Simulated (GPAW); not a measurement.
# Settings that the conductance of a C chain with an O atom bridging one bond needs

Aim: the cheapest settings that leave the conductance of a C chain with an O atom bridging one bond unchanged.

Main program and level: GPAW 26.7.0; GPAW LCAO, PAW setups; Landauer transmission from Green's functions with principal layers (ASE), zero bias.

## 1. The structure

The cell holds 13 atoms: 12 C and 1 O. Its edges and angles: a = 9.000 Å, b = 9.000 Å, c = 15.560 Å, α = 90.0°, β = 90.0°, γ = 90.0°. Regions: left lead, 6 atoms (6 C); channel, 1 atom (1 O); right lead, 6 atoms (6 C). Vacuum lies along a and b. The structure is stacked along c, and the current runs across the ab planes.

## 2. Base settings

All settings start at ordinary values; they are then varied in turn, with meshes following the cell where its length changes.

Input file run.py:

```python
import json
import numpy as np
from ase import Atoms
from ase.transport.calculators import TransportCalculator
from gpaw import GPAW, FermiDirac
from gpaw.lcao.tools import get_lcao_hamiltonian
from scipy.linalg import eigh

# The junction with lead layers at both ends, along the third cell vector
device = Atoms(
    ['C', 'C', 'C', 'C', 'C', 'C', 'O', 'C', 'C', 'C', 'C', 'C', 'C'],
    positions=[
        [4.50000, 4.50000, 0.64000],
        [4.50000, 4.50000, 1.92000],
        [4.50000, 4.50000, 3.20000],
        [4.50000, 4.50000, 4.48000],
        [4.50000, 4.50000, 5.76000],
        [4.50000, 4.50000, 7.04000],
        [5.40613, 4.50000, 7.78000],
        [4.50000, 4.50000, 8.52000],
        [4.50000, 4.50000, 9.80000],
        [4.50000, 4.50000, 11.08000],
        [4.50000, 4.50000, 12.36000],
        [4.50000, 4.50000, 13.64000],
        [4.50000, 4.50000, 14.92000]],
    cell=[[9.0, 0.0, 0.0], [0.0, 9.0, 0.0], [0.0, 0.0, 15.56]],
    pbc=True)

# One principal layer of the lead: the first 4 atoms of the device
lead = Atoms(
    ['C', 'C', 'C', 'C'],
    positions=[
        [4.50000, 4.50000, 0.64000],
        [4.50000, 4.50000, 1.92000],
        [4.50000, 4.50000, 3.20000],
        [4.50000, 4.50000, 4.48000]],
    cell=[[9.0, 0.0, 0.0], [0.0, 9.0, 0.0], [0.0, 0.0, 5.12]],
    pbc=True)

settings = dict(mode='lcao', basis='dzp', xc='PBE', h=0.18,
                occupations=FermiDirac(0.1), maxiter=250,
                mixer=dict(beta=0.1, nmaxold=8, weight=100.0),
                convergence=dict(density=0.0001))
energies = np.arange(-2, 2 + 1e-9, 0.05)
eta = 0.0001
n1, n2 = 1, 1
# k and -k transmit alike, so half of the mesh across the current serves
mesh = [(i, j) for i in range(n1) for j in range(n2) if (i, j) <= (-i % n1, -j % n2)]
weights = np.array([1 if (i, j) == (-i % n1, -j % n2) else 2 for i, j in mesh]) / (n1 * n2)

# [... helper functions left out ...]
fermi_lead = ground_state(lead, (1, 1, 22), 'lead.txt')
fermi_device = ground_state(device, (1, 1, 5), 'device.txt')
# [... loop over the mesh left out, but for ...]
        # Shift the lead onto the potential of the device's first layer
        shift = ((H[:, 0, 0] - H0[:, 0, 0]) / S0[0, 0]).real.mean()
# [...]
kT = 8.617333e-5 * 200
bias = [0.1, 0.2, 0.5, 1.0, 1.5, 2.0]
# [... integrals and printing left out ...]
```

The run is started by

```bash
$ OMP_NUM_THREADS=1 OPENBLAS_NUM_THREADS=1 python run.py
```

Output:

```text
basis functions: device 169, principal layer 52
Fermi level: lead -4.2220 eV, device -3.7966 eV; lead shifted by -0.0452 eV
largest coupling past the next layer 1.00e-04 eV, largest misfit of the first layer 0.140 eV
  E-E_F (eV)   T (one spin)  [channel counts left out]
    -2.000    6.5847e-01
    -1.950    6.5575e-01
    -1.900    6.5295e-01
    -1.850    6.5004e-01
    -1.800    6.4701e-01
    -1.750    6.4386e-01
    -1.700    6.4058e-01
    -1.650    6.3715e-01
    -1.600    6.3357e-01
    -1.550    6.2983e-01
    -1.500    6.2592e-01
    -1.450    6.2183e-01
    -1.400    6.1756e-01
    -1.350    6.1310e-01
    -1.300    6.0845e-01
    -1.250    6.0361e-01
[...]
1.650    3.9906e-01
     1.700    4.0445e-01
     1.750    4.1024e-01
     1.800    4.1643e-01
     1.850    4.2301e-01
     1.900    4.2999e-01
     1.950    4.3735e-01
     2.000    4.4509e-01
conductance at 200 K: 0.44067 G0 a cell; thermopower 1.439 uV/K
current from the zero-bias T(E) at 0.1 V: 3.4146 uA
current from the zero-bias T(E) at 0.2 V: 6.8305 uA
current from the zero-bias T(E) at 0.5 V: 17.099 uA
current from the zero-bias T(E) at 1.0 V: 34.358 uA
current from the zero-bias T(E) at 1.5 V: 51.926 uA
current from the zero-bias T(E) at 2.0 V: 69.934 uA
```

The job ended after 24 s (1 thread of Arm Neoverse V2, shared host; peak memory 0.75 GiB).

This step gave:

```yaml
conductance: 0.4407 G₀
largest_coupling_past_the_next_principal_layer: 1.00e-4 eV
largest_misfit_of_the_first_principal_layer: 0.1403 eV
shift_that_aligns_the_lead: -0.04518 eV
basis_functions_of_the_junction: 169
basis_functions_of_a_principal_layer: 52
transmission_at_the_fermi_level_one_spin: 0.4406
```

One spin. Transmission, zone mean against energy, zero at the Fermi level:

```csv
energy (eV),"transmission, zone mean"
-2.00,0.658
-1.85,0.650
-1.70,0.641
-1.60,0.634
-1.45,0.622
-1.30,0.608
-1.15,0.593
-1.05,0.582
-0.90,0.564
-0.75,0.545
-0.60,0.524
-0.50,0.510
-0.35,0.489
-0.20,0.468
-0.05,0.447
0.00,0.441
0.05,0.434
0.20,0.416
0.35,0.401
0.50,0.387
0.60,0.380
0.75,0.372
0.90,0.368
1.05,0.367
1.15,0.368
1.30,0.373
1.45,0.382
1.60,0.394
1.70,0.404
1.85,0.423
2.00,0.445
```

Not self-consistent under bias; the bias window is split evenly. The current through one cell, from the zero-bias transmission by bias:

| bias (V) | current through one cell, from the zero-bias transmission (μA) |
| --- | --- |
| 0.100 | 3.41 |
| 0.200 | 6.83 |
| 0.500 | 17.1 |
| 1.000 | 34.4 |
| 1.500 | 51.9 |
| 2.000 | 69.9 |

Couplings past the next layer reach 1.0e-4 eV, small enough to drop; the matrix elements of the cell's first layer differ from the bulk lead's by up to 0.14 eV. That layer keeps its own values in the calculation, and only beyond it is the lead taken as perfect. The Fermi levels of lead and junction count from different zeros of potential, one for each periodic cell; with both set to zero, the small remaining shift is what aligns them. By hand: G = 0.4407 × 77.48 μS = 34.1 μS, a resistance of 29.3 kΩ; at 0.1 V a linear junction would pass 3.41 μA, and the integral over the bias window gives 3.41 μA.

## 3. Varying the lead periods between scatterer and principal layer, 9 atoms: buffer = 0

Lead periods next to the scatterer let its potential die away before the semi-infinite lead is joined.

System of this step: C chain with an O atom bridging one bond. The cell holds 9 atoms: 8 C and 1 O. Its edges and angles: a = 9.000 Å, b = 9.000 Å, c = 10.440 Å, α = 90.0°, β = 90.0°, γ = 90.0°. Regions: left lead, 4 atoms (4 C); channel, 1 atom (1 O); right lead, 4 atoms (4 C). Vacuum lies along a and b. The structure is stacked along c, and the current runs across the ab planes.

Edit run.py of step 2 so:

```diff
@@ -10,3 +10,3 @@
 device = Atoms(
-    ['C', 'C', 'C', 'C', 'C', 'C', 'O', 'C', 'C', 'C', 'C', 'C', 'C'],
+    ['C', 'C', 'C', 'C', 'O', 'C', 'C', 'C', 'C'],
     positions=[
@@ -16,12 +16,8 @@
         [4.50000, 4.50000, 4.48000],
-        [4.50000, 4.50000, 5.76000],
-        [4.50000, 4.50000, 7.04000],
-        [5.40613, 4.50000, 7.78000],
+        [5.40613, 4.50000, 5.22000],
+        [4.50000, 4.50000, 5.96000],
+        [4.50000, 4.50000, 7.24000],
         [4.50000, 4.50000, 8.52000],
-        [4.50000, 4.50000, 9.80000],
-        [4.50000, 4.50000, 11.08000],
-        [4.50000, 4.50000, 12.36000],
-        [4.50000, 4.50000, 13.64000],
-        [4.50000, 4.50000, 14.92000]],
-    cell=[[9.0, 0.0, 0.0], [0.0, 9.0, 0.0], [0.0, 0.0, 15.56]],
+        [4.50000, 4.50000, 9.80000]],
+    cell=[[9.0, 0.0, 0.0], [0.0, 9.0, 0.0], [0.0, 0.0, 10.44]],
     pbc=True)
@@ -52,3 +48,3 @@
 fermi_lead = ground_state(lead, (1, 1, 22), 'lead.txt')
-fermi_device = ground_state(device, (1, 1, 5), 'device.txt')
+fermi_device = ground_state(device, (1, 1, 7), 'device.txt')
 # [... loop over the mesh left out, but for ...]
```

Output:

```text
basis functions: device 117, principal layer 52
Fermi level: lead -4.2220 eV, device -3.5785 eV; lead shifted by -0.1165 eV
largest coupling past the next layer 1.00e-04 eV, largest misfit of the first layer 7.993 eV
  E-E_F (eV)   T (one spin)  [channel counts left out]
    -2.000    6.7438e-01
    -1.950    6.7122e-01
    -1.900    6.6789e-01
    -1.850    6.6439e-01
    -1.800    6.6072e-01
    -1.750    6.5688e-01
    -1.700    6.5286e-01
    -1.650    6.4866e-01
    -1.600    6.4429e-01
    -1.550    6.3974e-01
    -1.500    6.3501e-01
    -1.450    6.3011e-01
    -1.400    6.2503e-01
    -1.350    6.1978e-01
    -1.300    6.1436e-01
    -1.250    6.0878e-01
[...]
1.650    3.9265e-01
     1.700    3.9794e-01
     1.750    4.0365e-01
     1.800    4.0978e-01
     1.850    4.1633e-01
     1.900    4.2329e-01
     1.950    4.3066e-01
     2.000    4.3844e-01
conductance at 200 K: 0.4409 G0 a cell; thermopower 1.423 uV/K
current from the zero-bias T(E) at 0.1 V: 3.4163 uA
current from the zero-bias T(E) at 0.2 V: 6.8337 uA
current from the zero-bias T(E) at 0.5 V: 17.105 uA
current from the zero-bias T(E) at 1.0 V: 34.357 uA
current from the zero-bias T(E) at 1.5 V: 51.901 uA
current from the zero-bias T(E) at 2.0 V: 69.88 uA
```

Wall time 19 s (1 thread); peak memory 0.58 GiB.

This step gave:

| Quantity | Value |
| --- | --- |
| conductance | 0.4409 G₀ |
| largest misfit of the first principal layer | 7.993 eV |
| shift that aligns the lead | -0.1165 eV |
| basis functions of the junction | 117 |
| transmission at the Fermi level (one spin) | 0.4409 |

One spin. Transmission, zone mean against energy, zero at the Fermi level:

```csv
energy (eV),"transmission, zone mean"
-2.000,0.674
-1.800,0.661
-1.600,0.644
-1.400,0.625
-1.200,0.603
-1.000,0.579
-0.800,0.552
-0.600,0.524
-0.400,0.496
-0.200,0.468
0.000,0.441
0.200,0.417
0.400,0.396
0.600,0.379
0.800,0.368
1.000,0.363
1.200,0.364
1.400,0.373
1.600,0.388
1.800,0.410
2.000,0.438
```

Not self-consistent under bias; the bias window is split evenly. Table of current through one cell, from the zero-bias transmission by bias:

```
bias (V)  current through one cell, from the zero-bias transmission (μA)
   0.100                                                            3.42
   0.200                                                            6.83
   0.500                                                            17.1
   1.000                                                            34.4
   1.500                                                            51.9
   2.000                                                            69.9
```

The conductance equals that of the base run to 0.2 %. Couplings past the next layer reach 1.0e-4 eV, small enough to drop; the matrix elements of the cell's first layer differ from the bulk lead's by up to 8.0 eV. That layer keeps its own values in the calculation, and only beyond it is the lead taken as perfect.

## 4. Lead periods between scatterer and principal layer, 11 atoms: buffer = 1

System of this step: C chain with an O atom bridging one bond. The cell holds 11 atoms: 10 C and 1 O. Its edges and angles: a = 9.000 Å, b = 9.000 Å, c = 13.000 Å, α = 90.0°, β = 90.0°, γ = 90.0°. Regions: left lead, 5 atoms (5 C); channel, 1 atom (1 O); right lead, 5 atoms (5 C). Vacuum lies along a and b. The structure is stacked along c, and the current runs across the ab planes.

Edit run.py of step 3 so:

```diff
@@ -10,3 +10,3 @@
 device = Atoms(
-    ['C', 'C', 'C', 'C', 'O', 'C', 'C', 'C', 'C'],
+    ['C', 'C', 'C', 'C', 'C', 'O', 'C', 'C', 'C', 'C', 'C'],
     positions=[
@@ -16,8 +16,10 @@
         [4.50000, 4.50000, 4.48000],
-        [5.40613, 4.50000, 5.22000],
-        [4.50000, 4.50000, 5.96000],
+        [4.50000, 4.50000, 5.76000],
+        [5.40613, 4.50000, 6.50000],
         [4.50000, 4.50000, 7.24000],
         [4.50000, 4.50000, 8.52000],
-        [4.50000, 4.50000, 9.80000]],
-    cell=[[9.0, 0.0, 0.0], [0.0, 9.0, 0.0], [0.0, 0.0, 10.44]],
+        [4.50000, 4.50000, 9.80000],
+        [4.50000, 4.50000, 11.08000],
+        [4.50000, 4.50000, 12.36000]],
+    cell=[[9.0, 0.0, 0.0], [0.0, 9.0, 0.0], [0.0, 0.0, 13.0]],
     pbc=True)
@@ -48,3 +50,3 @@
 fermi_lead = ground_state(lead, (1, 1, 22), 'lead.txt')
-fermi_device = ground_state(device, (1, 1, 7), 'device.txt')
+fermi_device = ground_state(device, (1, 1, 6), 'device.txt')
 # [... loop over the mesh left out, but for ...]
```

Output:

```text
basis functions: device 143, principal layer 52
Fermi level: lead -4.2220 eV, device -3.7082 eV; lead shifted by -0.0810 eV
largest coupling past the next layer 1.00e-04 eV, largest misfit of the first layer 0.503 eV
  E-E_F (eV)   T (one spin)  [channel counts left out]
    -2.000    6.7280e-01
    -1.950    6.6929e-01
    -1.900    6.6560e-01
    -1.850    6.6172e-01
    -1.800    6.5766e-01
    -1.750    6.5342e-01
    -1.700    6.4900e-01
    -1.650    6.4440e-01
    -1.600    6.3962e-01
    -1.550    6.3467e-01
    -1.500    6.2955e-01
    -1.450    6.2427e-01
    -1.400    6.1882e-01
    -1.350    6.1322e-01
    -1.300    6.0747e-01
    -1.250    6.0157e-01
[...]
1.650    4.0426e-01
     1.700    4.0949e-01
     1.750    4.1509e-01
     1.800    4.2106e-01
     1.850    4.2741e-01
     1.900    4.3412e-01
     1.950    4.4118e-01
     2.000    4.4861e-01
conductance at 200 K: 0.43725 G0 a cell; thermopower 1.309 uV/K
current from the zero-bias T(E) at 0.1 V: 3.388 uA
current from the zero-bias T(E) at 0.2 V: 6.7773 uA
current from the zero-bias T(E) at 0.5 V: 16.967 uA
current from the zero-bias T(E) at 1.0 V: 34.101 uA
current from the zero-bias T(E) at 1.5 V: 51.567 uA
current from the zero-bias T(E) at 2.0 V: 69.519 uA
```

Wall time 22 s (1 thread); peak memory 0.66 GiB.

Numbers from this step:

- conductance: 0.4372 G₀
- largest misfit of the first principal layer: 0.5032 eV
- shift that aligns the lead: -0.08100 eV
- basis functions of the junction: 143
- transmission at the Fermi level (one spin): 0.4372

One spin. The transmission, zone mean by energy, zero at the Fermi level:

| energy (eV) | transmission, zone mean |
| --- | --- |
| -2.00 | 0.673 |
| -1.85 | 0.662 |
| -1.70 | 0.649 |
| -1.60 | 0.640 |
| -1.45 | 0.624 |
| -1.30 | 0.607 |
| -1.15 | 0.589 |
| -1.05 | 0.577 |
| -0.90 | 0.557 |
| -0.75 | 0.537 |
| -0.60 | 0.516 |
| -0.50 | 0.502 |
| -0.35 | 0.482 |
| -0.20 | 0.462 |
| -0.05 | 0.443 |
| 0.00 | 0.437 |
| 0.05 | 0.431 |
| 0.20 | 0.415 |
| 0.35 | 0.401 |
| 0.50 | 0.390 |
| 0.60 | 0.383 |
| 0.75 | 0.376 |
| 0.90 | 0.372 |
| 1.05 | 0.372 |
| 1.15 | 0.373 |
| 1.30 | 0.379 |
| 1.45 | 0.387 |
| 1.60 | 0.399 |
| 1.70 | 0.409 |
| 1.85 | 0.427 |
| 2.00 | 0.449 |

Not self-consistent under bias; the bias window is split evenly. Current through one cell, from the zero-bias transmission against bias:

```
bias (V)  current through one cell, from the zero-bias transmission (μA)
   0.100                                                            3.39
   0.200                                                            6.78
   0.500                                                            17.0
   1.000                                                            34.1
   1.500                                                            51.6
   2.000                                                            69.5
```

The conductance, 0.437 G₀, lies 0.8 % below that of the base run. Couplings past the next layer reach 1.0e-4 eV, small enough to drop; the matrix elements of the cell's first layer differ from the bulk lead's by up to 0.50 eV. That layer keeps its own values in the calculation, and only beyond it is the lead taken as perfect.

## 5. Varying the lead periods between scatterer and principal layer, 17 atoms: buffer = 4

System of this step: C chain with an O atom bridging one bond. The cell holds 17 atoms: 16 C and 1 O. Cell: a = 9.000 Å, b = 9.000 Å, c = 20.680 Å, α = 90.0°, β = 90.0°, γ = 90.0°. Regions: left lead, 8 atoms (8 C); channel, 1 atom (1 O); right lead, 8 atoms (8 C). Vacuum lies along a and b. The structure is stacked along c, and the current runs across the ab planes.

Edit run.py of step 4 so:

```diff
@@ -10,3 +10,3 @@
 device = Atoms(
-    ['C', 'C', 'C', 'C', 'C', 'O', 'C', 'C', 'C', 'C', 'C'],
+    ['C', 'C', 'C', 'C', 'C', 'C', 'C', 'C', 'O', 'C', 'C', 'C', 'C', 'C', 'C', 'C', 'C'],
     positions=[
@@ -17,9 +17,15 @@
         [4.50000, 4.50000, 5.76000],
-        [5.40613, 4.50000, 6.50000],
-        [4.50000, 4.50000, 7.24000],
-        [4.50000, 4.50000, 8.52000],
-        [4.50000, 4.50000, 9.80000],
+        [4.50000, 4.50000, 7.04000],
+        [4.50000, 4.50000, 8.32000],
+        [4.50000, 4.50000, 9.60000],
+        [5.40613, 4.50000, 10.34000],
         [4.50000, 4.50000, 11.08000],
-        [4.50000, 4.50000, 12.36000]],
-    cell=[[9.0, 0.0, 0.0], [0.0, 9.0, 0.0], [0.0, 0.0, 13.0]],
+        [4.50000, 4.50000, 12.36000],
+        [4.50000, 4.50000, 13.64000],
+        [4.50000, 4.50000, 14.92000],
+        [4.50000, 4.50000, 16.20000],
+        [4.50000, 4.50000, 17.48000],
+        [4.50000, 4.50000, 18.76000],
+        [4.50000, 4.50000, 20.04000]],
+    cell=[[9.0, 0.0, 0.0], [0.0, 9.0, 0.0], [0.0, 0.0, 20.68]],
     pbc=True)
@@ -50,3 +56,3 @@
 fermi_lead = ground_state(lead, (1, 1, 22), 'lead.txt')
-fermi_device = ground_state(device, (1, 1, 6), 'device.txt')
+fermi_device = ground_state(device, (1, 1, 4), 'device.txt')
 # [... loop over the mesh left out, but for ...]
```

Output:

```text
basis functions: device 221, principal layer 52
Fermi level: lead -4.2220 eV, device -3.9040 eV; lead shifted by -0.0198 eV
largest coupling past the next layer 1.00e-04 eV, largest misfit of the first layer 0.061 eV
  E-E_F (eV)   T (one spin)  [channel counts left out]
    -2.000    6.4974e-01
    -1.950    6.4648e-01
    -1.900    6.4321e-01
[...]
1.950    4.4062e-01
     2.000    4.4806e-01
conductance at 200 K: 0.4402 G0 a cell; thermopower 1.412 uV/K
current from the zero-bias T(E) at 0.1 V: 3.4109 uA
current from the zero-bias T(E) at 0.2 V: 6.8233 uA
current from the zero-bias T(E) at 0.5 V: 17.083 uA
current from the zero-bias T(E) at 1.0 V: 34.336 uA
current from the zero-bias T(E) at 1.5 V: 51.905 uA
current from the zero-bias T(E) at 2.0 V: 69.901 uA
```

The job ended after 34 s (1 thread; peak memory 0.93 GiB).

The conductance equals that of the base run to 0.2 %. Couplings past the next layer reach 1.0e-4 eV, small enough to drop; the matrix elements of the cell's first layer differ from the bulk lead's by up to 0.061 eV. That layer keeps its own values in the calculation, and only beyond it is the lead taken as perfect.

(Continued in part 2 of 3.)

[Logs are printed without paths, hosts, clocks, repeated set-up lines and the standing remarks that a program may print on its own settings, such as how far it seeks lower states.]

[Hosts, paths, dates, database ids (printed as entryN), source tags and the programs' standing remarks are cut or masked in the printed files.]
